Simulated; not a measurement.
```cif
data_gdrh15
_symmetry_space_group_name_H-M 'P 1'
_symmetry_Int_Tables_number 1
_cell_length_a 3.8000
_cell_length_b 8.0610
_cell_length_c 24.9169
_cell_angle_alpha 90.000
_cell_angle_beta 90.000
_cell_angle_gamma 90.000
_cell_volume 763.25
loop_
_atom_site_label
_atom_site_type_symbol
_atom_site_fract_x
_atom_site_fract_y
_atom_site_fract_z
_atom_site_occupancy
Rh1 Rh 0.00000 0.00000 0.34113 1
Rh2 Rh 0.00000 0.33333 0.34113 1
Rh3 Rh 0.00000 0.66667 0.34113 1
Rh4 Rh 0.50000 0.16667 0.39505 1
Rh5 Rh 0.50000 0.50000 0.39505 1
Rh6 Rh 0.50000 0.83333 0.39505 1
Rh7 Rh 0.00000 0.00029 0.44717 1
Rh8 Rh 0.00000 0.33304 0.44717 1
Rh9 Rh 0.00000 0.66667 0.44771 1
Rh10 Rh 0.50000 0.16667 0.50548 1
Rh11 Rh 0.50000 0.50159 0.50621 1
Rh12 Rh 0.50000 0.83174 0.50621 1
Rh13 Rh 0.00000 0.99602 0.55647 1
Rh14 Rh 0.00000 0.33731 0.55647 1
Rh15 Rh 0.00000 0.66667 0.55416 1
Gd16 Gd 0.50000 0.16667 0.61820 1
_calc_subject 'Simulated STM of Rh(110)-(3x1)-Gd, hollow site'
_calc_method 'plane-wave DFT, PBE, built-in PAW; Tersoff-Hamann images (and 1 further level or step)'
_calc_program 'unnamed code'
_calc_settings_of_one_run 'cutoff 420 eV, 16×8×1 k-mesh, Fermi-Dirac occupations, smearing width 0.05 eV, collinear spin, surface Rh(110)-(3x1)-Gd, hollow site, biases (-0.3, -1, -2, 0.3, 1, 2) V, heights (2.5, 4) Å, PAW set soft 2, starting moments on Gd, summing to 7 μB'
_calc_cost '4 runs, 79 min in all on 4 threads of Arm Neoverse V2, shared host (the runs of this entry)'
_calc_notes 'The run is spin-polarised, with a total moment of 7.09 μB a cell (absolute 7.56). The program’s warnings: xc potential rough in thin density. The in-plane cell was held at the value typed in, not relaxed. Spin-orbit coupling is left out, which matters for the bands of elements this heavy.'
_calc_work_function '2.72 eV'
_calc_filled_states_sample_bias_minus_0p3_v_setpoint_the_mean_density_at_4_a 'corrugation 1.6 Å, highest 1.4 Å off the nearest upper atom (Rh)'
_calc_filled_states_sample_bias_minus_1_v_setpoint_the_mean_density_at_4_a 'corrugation 1.6 Å, highest 1.4 Å off the nearest upper atom (Rh)'
_calc_filled_states_sample_bias_minus_2_v_setpoint_the_mean_density_at_4_a 'corrugation 1.5 Å, highest 1.4 Å off the nearest upper atom (Rh)'
_calc_empty_states_sample_bias_plus_0p3_v_setpoint_the_mean_density_at_4_a 'corrugation 1.8 Å, highest 1.4 Å off the nearest upper atom (Rh)'
_calc_empty_states_sample_bias_plus_1_v_setpoint_the_mean_density_at_4_a 'corrugation 2.3 Å, highest 1.4 Å off the nearest upper atom (Rh)'
```

[Logs are printed without paths, hosts, clocks, repeated set-up lines and the standing remarks that a program may print on its own settings, such as how far it seeks lower states.]

[Hosts, paths, dates, database ids (printed as entryN), source tags and the programs' standing remarks are cut or masked in the printed files.]
